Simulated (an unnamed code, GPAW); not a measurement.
# A 5-layer slab of Mo(100): work function by functional and basis

Aim: the work function of both faces of a 5-layer slab of Mo(100), and its spread over functionals and bases.

Main program and level: GPAW 26.7.0 and the unnamed code; unnamed-code plane waves; slab in vacuum with a dipole correction, relaxation; PAW set soft_1, in the first sound run; inputs show where later runs differ.

## Step 1: The starting structure

The cell holds 5 atoms: 5 Mo. Its edges and angles: a = 3.150 Å, b = 3.150 Å, c = 22.300 Å, α = 90.0°, β = 90.0°, γ = 90.0°. Vacuum lies along c.

## Step 2: Relaxing the atoms

Forces are removed first; all later runs use this geometry. The lowest 2 atoms are held at bulk positions and keep their forces.

Input file input.yaml:

```yaml
crystal:
  lattice:
    - [3.15, 0.0, 0.0]
    - [0.0, 3.15, 0.0]
    - [0.0, 0.0, 22.3]
  atoms:
    - { symbol: Mo, position: [0.0, 0.0, 0.3587443946] }
    - { symbol: Mo, position: [0.5, 0.5, 0.4293721973] }
    - { symbol: Mo, position: [0.0, 0.0, 0.5] }
    - { symbol: Mo, position: [0.5, 0.5, 0.5706278027] }
    - { symbol: Mo, position: [0.0, 0.0, 0.6412556054] }
kpoints:
  mp_grid: { grid: [10, 10, 1] }
hamiltonian:
  xc: pbe
  pseudopotentials: { kind: paw, paw: { folder: soft_1 } }
scf:
  occupations: { method: fermi_dirac, width: 0.1 }
efield:
  axis: 3
  dipole_correction: true
  ramp_width: 0.05
relax:
  f_tol: 0.02
  max_steps: 60
  constraints: [{ sites: [0, 1] }]
output:
  write_potential: true
  write_density: true
  volumetric_format: npy
```

Run with:

```sh
> dft run input.yaml --threads 4 --pin off --max-ram 8192MiB --backend cpu --events-out ev --progress --plain --runs-dir out
```

Numbers of over 12 decimals in the logs are rounded to 6 here.

Log:

```text
Engine: dft, x86_64-unknown-linux-gnu
Pseudopotentials: kind: paw
Pseudopotential: Mo, paw, valence charge 14, recommended cutoff 420 eV (normal), soft_1/Mo.paw
Functional definition: PBE
  parameter kappa = 0.804
  parameter beta = 0.066725
  exchange = pbe_x(kappa = kappa, mu = beta*pi^2/3)
  correlation = pbe_c(beta = beta)
Crystal: 5 atoms, lattice volume = 221.272 Å³
Basis set: ecut = 420 eV, 4363 PW (Γ), exchange–correlation on 48×48×300 points (8 copies of the dense FFT grid, shifted against one another)
Bands: 42, of which v1, the nominal top of the filled ones, is band 35 counted from 1 (34 counted from 0)
Symmetry: 8 space group operations
k-points: 21 of 100
Non-local potential: Mo, projectors of the file, l = 0: 3, l = 1: 2, l = 2: 2, l = 3: 1
PAW form: soft (Blöchl's): semilocal exchange-correlation on the pseudo side does not see the compensation charge
PAW one-centre angular grid: Mo, 590 points (default); XC on 64 Gauss nodes
Initial density: superposition of atomic densities (neutral atoms: chi_scale 0, normalization atom)
Initial wavefunctions: pseudopotential atomic-orbital guess
Functional: x = pbe(κ = 0.804, μ = 0.219515), c = pbe(β = 0.066725)
SCF iter   1: F=—  HF=-24781.022475 eV  |F-HF|=—  |Δ(HF+E_count)|=         —  Δρ=6.70e-2  dr2=4.21e1  ethr=3.10e-3  p=0.000 e·Å  D=1.57e-13 V/Å  ΔV_dip=-0.00 eV  dr2_dipole=4.62e-7  V_vac-E_F(+/−)=5.84/5.84 eV  ⟨swp⟩=8.7  Hψ=4376  notcnv=0
efield: sawtooth ramp at fractional position 0.9750 (placed from the atoms, in the widest stretch of the axis that holds none; the zero of the levels goes with the place), width 0.0500; the density the first Hamiltonian is built on has a dipole p = 0.000 e·Å; the dipole correction subtracts the counter field D = 1.57e-13 V/Å, which shifts the + side's vacuum level by -0.00 eV against the − side's; the planar-averaged density in the ramp window peaks in size at 1.6e-6 e/Å³
preconditioner: auto → LDOS  [metal: Δε(μ)=0.031 eV  Ē_g=4.194 eV  σ=0.100 eV  W_gap=0.08  n_scr=42 (ndim 8)  ℏωp=13.7 eV  f_vac=0.545  D(μ)=7.52/eV (n_scr^D=60)  β→1.0]
SCF iter   2: F=—  HF=-24776.961602 eV  |F-HF|=—  |Δ(HF+E_count)|=    4.06e0  Δρ=3.90e-2  dr2=5.63e0  ethr=3.10e-3  p=0.000 e·Å  D=1.29e-5 V/Å  ΔV_dip=-0.00 eV  dr2_dipole=1.68e-6  V_vac-E_F(+/−)=3.62/3.62 eV  ⟨swp⟩=3.9  Hψ=2405  notcnv=0
SCF iter   3: F=—  HF=-24776.170346 eV  |F-HF|=—  |Δ(HF+E_count)|=   7.91e-1  Δρ=1.04e-2  dr2=8.09e-1  ethr=3.10e-3  p=-0.000 e·Å  D=-5.90e-7 V/Å  ΔV_dip=0.00 eV  dr2_dipole=4.45e-8  V_vac-E_F(+/−)=4.39/4.39 eV  ⟨swp⟩=3.5  Hψ=2081  notcnv=0
SCF iter   4: F=—  HF=-24776.036408 eV  |F-HF|=—  |Δ(HF+E_count)|=   1.34e-1  Δρ=2.95e-3  dr2=3.36e-2  ethr=1.16e-3  p=0.000 e·Å  D=2.87e-6 V/Å  ΔV_dip=-0.00 eV  dr2_dipole=3.82e-8  V_vac-E_F(+/−)=4.12/4.12 eV  ⟨swp⟩=2.8  Hψ=1449  notcnv=0
SCF iter   5: F=—  HF=-24776.033960 eV  |F-HF|=—  |Δ(HF+E_count)|=   2.45e-3  Δρ=1.15e-3  dr2=4.98e-3  ethr=4.80e-5  p=0.000 e·Å  D=1.34e-6 V/Å  ΔV_dip=-0.00 eV  dr2_dipole=3.53e-9  V_vac-E_F(+/−)=4.05/4.05 eV  ⟨swp⟩=3.0  Hψ=1968  notcnv=0
SCF iter   6: F=—  HF=-24776.035064 eV  |F-HF|=—  |Δ(HF+E_count)|=   1.10e-3  Δρ=5.88e-4  dr2=1.81e-3  ethr=7.11e-6  p=0.000 e·Å  D=6.63e-7 V/Å  ΔV_dip=-0.00 eV  dr2_dipole=2.21e-9  V_vac-E_F(+/−)=4.02/4.02 eV  ⟨swp⟩=2.0  Hψ=1190  notcnv=0
SCF iter   7: F=—  HF=-24776.035217 eV  |F-HF|=—  |Δ(HF+E_count)|=   1.53e-4  Δρ=1.55e-4  dr2=1.02e-4  ethr=2.59e-6  p=0.000 e·Å  D=2.59e-7 V/Å  ΔV_dip=-0.00 eV  dr2_dipole=5.96e-11  V_vac-E_F(+/−)=4.00/4.00 eV  ⟨swp⟩=2.0  Hψ=1075  notcnv=0
SCF iter   8: F=—  HF=-24776.035283 eV  |F-HF|=—  |Δ(HF+E_count)|=   6.62e-5  Δρ=6.96e-5  dr2=2.12e-5  ethr=1.45e-7  p=0.000 e·Å  D=2.40e-7 V/Å  ΔV_dip=-0.00 eV  dr2_dipole=9.19e-14  V_vac-E_F(+/−)=3.98/3.98 eV  ⟨swp⟩=2.9  Hψ=1740  notcnv=0
SCF iter   9: F=-24776.035289 eV  HF=-24776.035289 eV  |F-HF|=2.69e-7  |Δ(HF+E_count)|=   5.59e-6  Δρ=2.17e-5  dr2=2.00e-6  ethr=1.43e-8  p=0.000 e·Å  D=1.74e-7 V/Å  ΔV_dip=-0.00 eV  dr2_dipole=1.32e-12  V_vac-E_F(+/−)=3.98/3.98 eV  ⟨swp⟩=12.7  Hψ=8148  notcnv=0
SCF 1 converged in 9 iterations: F = -24776.035289 eV  dr2 = 2.00e-6
  Residual-converged pass: ⟨swp⟩=1.0  Hψ=966  notcnv=0  max |occ|·‖R‖ = 7.1e-9 eV (tolerance 1.0e-8 eV)  dr2=2.00e-6  dr2_onsite=3.49e-8  max |Δocc| = 1.1e-10
  greatest PAW one-centre occupation: 0.999 electrons in one spin orbital (limit 2), on the Mo atom at site 1 (counted from 0), in its partial waves of l = 0
relax step   1: F+E_penalty+E_count = -24776.03528914 eV  Δ(F+E_penalty+E_count) = +0.000e0 eV  max|allowed force component| = 1.258e0 eV/Å  Δτ_max = 0.0000 Å  (9 SCF iters, dr2 threshold 1.00e-5 eV, accepted)
Initial density: handed on by an earlier stage of this run
Initial wavefunctions: those handed on with the density
iter 1 solved again at ethr=2.47e-3 eV; its pass at ethr=3.10e-3 eV (dr2=1.73e0 eV) is discarded
SCF iter   1: F=—  HF=-24776.151769 eV  |F-HF|=—  |Δ(HF+E_count)|=         —  Δρ=1.22e-2  dr2=2.00e0  ethr=2.47e-3  p=0.000 e·Å  D=1.01e-7 V/Å  ΔV_dip=-0.00 eV  dr2_dipole=6.49e-1  V_vac-E_F(+/−)=4.01/4.01 eV  ⟨swp⟩=1.1  Hψ=3316  notcnv=0
efield: sawtooth ramp at fractional position 0.9750 (handed on by an earlier solve), width 0.0500; the density the first Hamiltonian is built on has a dipole p = 0.000 e·Å; the dipole correction subtracts the counter field D = 1.01e-7 V/Å, which shifts the + side's vacuum level by -0.00 eV against the − side's; the planar-averaged density in the ramp window peaks in size at 1.2e-6 e/Å³
preconditioner: auto → LDOS  [metal: Δε(μ)=0.008 eV  Ē_g=3.639 eV  σ=0.100 eV  W_gap=0.02  n_scr=42 (ndim 8)  ℏωp=13.7 eV  f_vac=0.559  D(μ)=6.70/eV (n_scr^D=52)  β→1.0]
SCF iter   2: F=—  HF=-24776.112272 eV  |F-HF|=—  |Δ(HF+E_count)|=   3.95e-2  Δρ=5.94e-3  dr2=1.97e-1  ethr=2.47e-3  p=0.000 e·Å  D=2.15e-4 V/Å  ΔV_dip=-0.00 eV  dr2_dipole=1.20e-2  V_vac-E_F(+/−)=3.96/3.96 eV  ⟨swp⟩=2.3  Hψ=1335  notcnv=0
SCF iter   3: F=—  HF=-24776.109735 eV  |F-HF|=—  |Δ(HF+E_count)|=   2.54e-3  Δρ=4.98e-3  dr2=1.46e-1  ethr=2.81e-4  p=0.000 e·Å  D=6.05e-5 V/Å  ΔV_dip=-0.00 eV  dr2_dipole=7.04e-4  V_vac-E_F(+/−)=3.97/3.97 eV  ⟨swp⟩=2.5  Hψ=1685  notcnv=0
SCF iter   4: F=—  HF=-24776.095845 eV  |F-HF|=—  |Δ(HF+E_count)|=   1.39e-2  Δρ=4.91e-4  dr2=2.03e-3  ethr=2.08e-4  p=0.000 e·Å  D=3.80e-4 V/Å  ΔV_dip=-0.01 eV  dr2_dipole=1.74e-4  V_vac-E_F(+/−)=3.96/3.96 eV  ⟨swp⟩=2.0  Hψ=1238  notcnv=0
[...]
preconditioner: auto → LDOS  [metal: Δε(μ)=0.010 eV  Ē_g=3.607 eV  σ=0.100 eV  W_gap=0.03  n_scr=42 (ndim 8)  ℏωp=13.7 eV  f_vac=0.559  D(μ)=7.36/eV (n_scr^D=60)  β→1.0]
SCF iter   2: F=—  HF=-24776.173007 eV  |F-HF|=—  |Δ(HF+E_count)|=   2.19e-2  Δρ=3.14e-3  dr2=9.24e-2  ethr=2.27e-3  p=0.006 e·Å  D=5.25e-3 V/Å  ΔV_dip=-0.12 eV  dr2_dipole=2.49e-2  V_vac-E_F(+/−)=3.88/3.99 eV  ⟨swp⟩=2.0  Hψ=931  notcnv=0
SCF iter   3: F=—  HF=-24776.168544 eV  |F-HF|=—  |Δ(HF+E_count)|=   4.46e-3  Δρ=2.71e-3  dr2=3.54e-2  ethr=1.32e-4  p=0.006 e·Å  D=4.81e-3 V/Å  ΔV_dip=-0.11 eV  dr2_dipole=1.55e-4  V_vac-E_F(+/−)=3.89/3.99 eV  ⟨swp⟩=3.2  Hψ=1783  notcnv=0
SCF iter   4: F=—  HF=-24776.164223 eV  |F-HF|=—  |Δ(HF+E_count)|=   4.32e-3  Δρ=3.88e-4  dr2=7.62e-4  ethr=5.06e-5  p=0.006 e·Å  D=4.98e-3 V/Å  ΔV_dip=-0.11 eV  dr2_dipole=1.54e-5  V_vac-E_F(+/−)=3.88/4.00 eV  ⟨swp⟩=2.0  Hψ=1212  notcnv=0
SCF iter   5: F=-24776.164180 eV  HF=-24776.164191 eV  |F-HF|=1.09e-5  |Δ(HF+E_count)|=   3.17e-5  Δρ=9.24e-5  dr2=3.21e-5  ethr=1.13e-7  p=0.006 e·Å  D=4.71e-3 V/Å  ΔV_dip=-0.10 eV  dr2_dipole=4.69e-10  V_vac-E_F(+/−)=3.89/3.99 eV  ⟨swp⟩=12.3  Hψ=9451  notcnv=0
SCF 3 converged in 5 iterations: F = -24776.164180 eV  dr2 = 3.21e-5
relax step   3: F+E_penalty+E_count = -24776.16418033 eV  Δ(F+E_penalty+E_count) = -6.851e-2 eV  max|allowed force component| = 1.299e-1 eV/Å  Δτ_max = 0.0752 Å  (5 SCF iters, dr2 threshold 7.94e-5 eV, accepted)
[...]
relax step   4: F+E_penalty+E_count = -24776.16530046 eV  Δ(F+E_penalty+E_count) = -1.120e-3 eV  max|allowed force component| = 7.456e-2 eV/Å  Δτ_max = 0.0445 Å  (7 SCF iters, dr2 threshold 1.05e-6 eV, accepted)
SCF iter   1: F=—  HF=-24776.167636 eV  |F-HF|=—  |Δ(HF+E_count)|=         —  Δρ=1.94e-3  dr2=5.46e-2  ethr=8.03e-4  p=0.005 e·Å  D=4.14e-3 V/Å  ΔV_dip=-0.09 eV  dr2_dipole=1.64e-2  V_vac-E_F(+/−)=3.89/3.99 eV  ⟨swp⟩=2.0  Hψ=1328  notcnv=0
efield: sawtooth ramp at fractional position 0.9750 (handed on by an earlier solve), width 0.0500; the density the first Hamiltonian is built on has a dipole p = 0.005 e·Å; the dipole correction subtracts the counter field D = 4.14e-3 V/Å, which shifts the + side's vacuum level by -0.09 eV against the − side's; the planar-averaged density in the ramp window peaks in size at 7.2e-7 e/Å³
preconditioner: auto → LDOS  [metal: Δε(μ)=0.021 eV  Ē_g=3.591 eV  σ=0.100 eV  W_gap=0.05  n_scr=42 (ndim 8)  ℏωp=13.7 eV  f_vac=0.558  D(μ)=7.33/eV (n_scr^D=60)  β→1.0]
SCF iter   2: F=—  HF=-24776.166653 eV  |F-HF|=—  |Δ(HF+E_count)|=   9.83e-4  Δρ=8.26e-4  dr2=5.72e-3  ethr=7.80e-5  p=0.006 e·Å  D=4.66e-3 V/Å  ΔV_dip=-0.10 eV  dr2_dipole=7.89e-4  V_vac-E_F(+/−)=3.89/3.99 eV  ⟨swp⟩=1.0  Hψ=1051  notcnv=0
SCF iter   3: F=—  HF=-24776.166594 eV  |F-HF|=—  |Δ(HF+E_count)|=   5.87e-5  Δρ=8.19e-4  dr2=3.87e-3  ethr=8.16e-6  p=0.005 e·Å  D=4.49e-3 V/Å  ΔV_dip=-0.10 eV  dr2_dipole=6.45e-5  V_vac-E_F(+/−)=3.89/3.99 eV  ⟨swp⟩=2.7  Hψ=1462  notcnv=0
SCF iter   4: F=—  HF=-24776.166273 eV  |F-HF|=—  |Δ(HF+E_count)|=   3.21e-4  Δρ=1.21e-4  dr2=6.91e-5  ethr=5.53e-6  p=0.005 e·Å  D=4.48e-3 V/Å  ΔV_dip=-0.10 eV  dr2_dipole=3.97e-9  V_vac-E_F(+/−)=3.89/3.99 eV  ⟨swp⟩=2.0  Hψ=1146  notcnv=0
SCF iter   5: F=—  HF=-24776.166363 eV  |F-HF|=—  |Δ(HF+E_count)|=   8.96e-5  Δρ=3.17e-5  dr2=5.01e-6  ethr=9.87e-8  p=0.005 e·Å  D=4.41e-3 V/Å  ΔV_dip=-0.10 eV  dr2_dipole=3.11e-9  V_vac-E_F(+/−)=3.89/3.99 eV  ⟨swp⟩=2.6  Hψ=1363  notcnv=0
SCF iter   6: F=—  HF=-24776.166363 eV  |F-HF|=—  |Δ(HF+E_count)|=   4.69e-7  Δρ=9.31e-6  dr2=4.26e-7  ethr=7.15e-9  p=0.005 e·Å  D=4.33e-3 V/Å  ΔV_dip=-0.10 eV  dr2_dipole=2.58e-8  V_vac-E_F(+/−)=3.89/3.99 eV  ⟨swp⟩=2.3  Hψ=1369  notcnv=0
SCF iter   7: F=—  HF=-24776.166363 eV  |F-HF|=—  |Δ(HF+E_count)|=   1.97e-7  Δρ=4.64e-6  dr2=1.55e-7  ethr=1.43e-10  p=0.005 e·Å  D=4.27e-3 V/Å  ΔV_dip=-0.10 eV  dr2_dipole=2.08e-8  V_vac-E_F(+/−)=3.89/3.99 eV  ⟨swp⟩=11.2  Hψ=7206  notcnv=0
SCF iter   8: F=-24776.166363 eV  HF=-24776.166363 eV  |F-HF|=9.60e-10  |Δ(HF+E_count)|=   2.07e-8  Δρ=1.41e-6  dr2=1.16e-8  ethr=1.43e-10  p=0.005 e·Å  D=4.23e-3 V/Å  ΔV_dip=-0.09 eV  dr2_dipole=2.79e-10  V_vac-E_F(+/−)=3.90/3.99 eV  ⟨swp⟩=10.4  Hψ=6432  notcnv=0
SCF 5 converged in 8 iterations: F = -24776.166363 eV  dr2 = 1.16e-8
relax step   5: F+E_penalty+E_count = -24776.16636347 eV  Δ(F+E_penalty+E_count) = -1.063e-3 eV  max|allowed force component| = 3.389e-3 eV/Å  Δτ_max = 0.0189 Å  (8 SCF iters, accepted)
NSCF: frozen V_eff on 21 k-points
the band table was solved once a step of the walk had ended and its energy, with any forces and stress, was formed, with the checks that follow a solve (4143 applications of the Hamiltonian). They found nothing against the state; the energy, forces and stress were not computed again (output.eigenvalues in the input reference)
WARN: The output density's exchange-correlation potential varies sharply where the density is thin. Do not read a vacuum level from v_tot or v_xc, or from such a field of the output density. On a cell that repeats whose density bears no net charge and no dipole along the vacuum's axis use v_es (v_loc + v_h of the components); under efield.dipole_correction with no amplitude use v_es + v_field, which holds any externa [...]
SCF converged after 8 iterations
Free energy (F): -24776.166363 eV
Harris-Foulkes:  -24776.166363 eV  (|F-HF|=9.60e-10)
Internal energy: -24775.940345 eV  (E = F + TS)
E sigma→0 (E₀):  -24776.053354 eV
Entropy (-TS):   -0.226019 eV (-45.204 meV/atom)
Fermi energy:    4.955209 eV
Dipole field:    D = 0.004205 V/Å  (p = 0.005142 e·Å, saw-weighted, corrected)
Work function:   Φ+ = 3.8958 eV   Φ− = 3.9896 eV
Levels:          The Fermi level and band energies are counted from a zero that moves with the ramp; work functions are not
--- Per-component energies (eV) ---
  E_band       = -1385.031245
  E_kinetic    = 2104.236322
  E_local      = -75077.611548  (includes V_loc(G=0)·N_el)
  E_nonlocal   = 746.314694
  E_hartree    = 36366.831487
  E_xc         = -875.601669
  E_vxc        = -1090.983641  (∫ρ·V_xc dr)
  E_paw        = -16060.400872  (= ΣΔE_a)
  E_vpaw       = -800.680616  (= ΣTr[D̂ρ^β])
  E_aug_tail   = 0.000245  (compensation charges beyond the density's cutoff)
  E_efield     = 0.000011  (sawtooth field / dipole correction)
  E_vefield    = 0.008061  (∫n·V_field dr)
  E_ewald      = 28020.290986
  E_smearing   = -0.226019  (= −TS)
  E_closure    = 0.000000  (closes the sum)
  Σ components = -24776.166363   (vs F -24776.166363, Δ=0.00e0)
--- Forces (eV/Å), atoms counted from 1 ---
  atom   1  Mo     0.00000000     0.00000000     1.03610748
  atom   2  Mo     0.00000000     0.00000000    -1.03139847
  atom   3  Mo     0.00000000     0.00000000    -0.00117117
  atom   4  Mo     0.00000000     0.00000000    -0.00016563
  atom   5  Mo     0.00000000     0.00000000    -0.00338899
  max |Σ_I F_I| component: 1.68e-5 eV/Å
--- Band table (eV; the first three rows and the last of 21) ---
  k-point 0: bands = [... 31 lower, 4.1614, 4.1614, 4.6632, 4.8010, 4.8760, 4.8881, 4.8881, 4.9251, ... 3 higher]
  k-point 1: bands = [... 31 lower, 4.1644, 4.2930, 4.4130, 4.4411, 4.9157, 5.0581, 5.3434, 5.5497, ... 3 higher]
  k-point 2: bands = [... 31 lower, 3.8700, 4.1372, 4.1641, 4.2832, 5.3219, 5.4761, 5.5862, 5.6373, ... 3 higher]
  k-point 20: bands = [... 31 lower, 4.3139, 4.3139, 6.3849, 6.4832, 6.7715, 6.7715, 6.9313, 7.0872, ... 3 higher]
--- Relaxed structure (5 steps of the walk, 5 accepted, 0 SCFs on fresh bases) ---
  F+E_penalty+E_count = -24776.16636347 eV   max|allowed force component| = 3.389e-3 eV/Å
  atoms:
    - { symbol: Mo, position: [0.0, 0.0, 0.3587443946] }
    - { symbol: Mo, position: [0.5, 0.5, 0.4293721973] }
    - { symbol: Mo, position: [0, 0.0, 0.498709] }
    - { symbol: Mo, position: [0.5, 0.5, 0.572443] }
    - { symbol: Mo, position: [0, 0.0, 0.634608] }
```

The job ended after 18 s (4 threads of Intel Xeon 6975P-C (Granite Rapids), shared host; peak memory 0.74 GiB; 45 s of CPU time).

Step by step:

| step | energy less that of the first step (eV) | largest force component (eV/Å) |
| --- | --- | --- |
| 1 | 0.0000 | 1.2578 |
| 2 | -0.0604 | 1.1271 |
| 3 | -0.1289 | 0.1299 |
| 4 | -0.1300 | 0.0746 |
| 5 | -0.1311 | 0.0034 |

Forces are held to the 8 operations that the run works with; a distortion that breaks them can't arise in this run.

The atoms that moved most (Å):

| atom | dx | dy | dz | length |
| --- | --- | --- | --- | --- |
| Mo5 | 0.000 | 0.000 | -0.148 | 0.148 |
| Mo4 | 0.000 | 0.000 | 0.040 | 0.040 |
| Mo3 | 0.000 | 0.000 | -0.029 | 0.029 |

The relaxed structure:

```cif
data_structure
_symmetry_space_group_name_H-M 'P 1'
_symmetry_Int_Tables_number 1
_cell_length_a 3.1500
_cell_length_b 3.1500
_cell_length_c 22.3000
_cell_angle_alpha 90.000
_cell_angle_beta 90.000
_cell_angle_gamma 90.000
_cell_volume 221.27
loop_
_atom_site_label
_atom_site_type_symbol
_atom_site_fract_x
_atom_site_fract_y
_atom_site_fract_z
_atom_site_occupancy
Mo1 Mo 0.00000 0.00000 0.35874 1
Mo2 Mo 0.50000 0.50000 0.42937 1
Mo3 Mo 0.00000 0.00000 0.49871 1
Mo4 Mo 0.50000 0.50000 0.57244 1
Mo5 Mo 0.00000 0.00000 0.63461 1
```

Numbers from this step:

```yaml
free_energy: -24776.1664 eV
smearing_term_ts: 0.2260 eV
symmetry_operations: 8
upper_work_function: 3.896 eV
lower_work_function: 3.990 eV
dipole_along_the_normal: 0.005142 e·Å
dipole_field: 0.004205 V/Å
vacuum_level_above: 8.851 eV
vacuum_level_below: 8.945 eV
```

The electrostatic potential energy of an electron (with the applied field's), less the Fermi level, planar mean oscillates, so the rows of the table below give means over windows of 1.64 Å about each position, cut where the curve ends. Its maxima inside the range that stand out by 2 % of the span (Å: eV): 8.8: -8.58, 10.4: -9.68, 11.9: -7.95, 13.5: -12.3. Its minima: 8.0: -15.3, 9.5: -15.7, 11.2: -15.8, 12.8: -16.0, 14.1: -15.7.

Table of electrostatic potential energy of an electron (with the applied field's), less the Fermi level, planar mean by z; means over each step:

z (Å), electrostatic potential energy of an electron (with the applied field's), less the Fermi level, planar mean (eV) and a bar from the least value:
```
     0.82        4.0 ##############################
     2.46        4.0 ##############################
     4.10        4.0 ##############################
     5.74        3.5 #############################
     7.38       -6.7 ###########
     9.02      -12.4 #
    10.66      -12.9 
    12.30      -12.1 ##
    13.94      -13.1 
    15.58        1.1 #########################
    17.22        3.8 ##############################
    18.86        3.9 ##############################
    20.50        3.9 ##############################
    22.14        3.9 ##############################
```

The valence density, planar mean oscillates, so the rows of the table below give means over windows of 1.56 Å about each position, cut where the curve ends. Its maxima inside the range that stand out by 2 % of the span (Å: e/Å³): 8.0: 1.17, 9.5: 1.19, 11.2: 1.19, 12.8: 1.21, 14.1: 1.20. Its minima: 8.8: 0.558, 10.4: 0.586, 11.9: 0.495, 13.5: 0.768.

Valence density, planar mean against z; means over each step:

| z (Å) | valence density, planar mean (e/Å³) |
| --- | --- |
| 2.34 | 7.2e-6 |
| 3.90 | 2.1e-4 |
| 5.46 | 0.00592 |
| 7.02 | 0.307 |
| 8.58 | 0.886 |
| 10.14 | 0.911 |
| 11.70 | 0.851 |
| 13.26 | 1.02 |
| 14.82 | 0.534 |
| 16.38 | 0.0112 |
| 17.94 | 3.8e-4 |
| 19.50 | 1.3e-5 |

The relaxation lowered the energy of the cell by 0.131 eV.

(Part 1 of 3 ends here.)

[Logs are printed without paths, hosts, clocks, repeated set-up lines and the standing remarks that a program may print on its own settings, such as how far it seeks lower states.]

[Hosts, paths, dates, database ids (printed as entryN), source tags and the programs' standing remarks are cut or masked in the printed files.]
